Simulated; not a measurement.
```json
{"subject": "ZrSi2N4 monolayer in a perpendicular field", "lattice_ang": [[3.03, -0.0, 0.0], [-1.515, 2.624, 0.0], [0.0, 0.0, 24.9537]], "atoms": [["N", 0.0, 1.0, 0.3607], ["Si", 0.3333, 0.6667, 0.3798], ["N", 0.3333, 0.6667, 0.4494], ["Zr", 0.0, 1.0, 0.5], ["N", 0.3333, 0.6667, 0.5506], ["Si", 0.3333, 0.6667, 0.6202], ["N", 0.0, 1.0, 0.6393]], "method": "plane-wave DFT, PBE-D3(BJ), built-in PAW (and 1 further level or step)", "program": "unnamed code", "settings_of_one_run": "cutoff 420 eV, 18×18×1 k-mesh, smearing width 0.02585 eV, 1 layers, stack ZrSi2N4 monolayer", "cost": "4 runs, 2.8 min in all on 2 threads of Arm Neoverse V2, shared host (the runs of this entry)", "notes": "The program’s warnings: xc potential rough in thin density. Semilocal functionals give gaps that are too small, and excitons are not included. Spin-orbit coupling is left out. The outer anions sit over the metal atoms, one of several polytypes of such layers and not the lowest for every compound.", "results": {"gap_without_field": "1.28 eV", "ionisation_energy_upper_face": "6.20 eV", "electron_affinity_upper_face": "4.92 eV", "equivalent_conductor_thickness_atoms_held": "8.04 Å"}}
```

[Logs are printed without paths, hosts, clocks, repeated set-up lines and the standing remarks that a program may print on its own settings, such as how far it seeks lower states.]

[Hosts, paths, dates, database ids (printed as entryN), source tags and the programs' standing remarks are cut or masked in the printed files.]

[Maps of the electrostatic potential energy from the program leave out the sawtooth potential of an applied field or a dipole correction, so their vacuum need not be flat; planar profiles and work functions include it.]
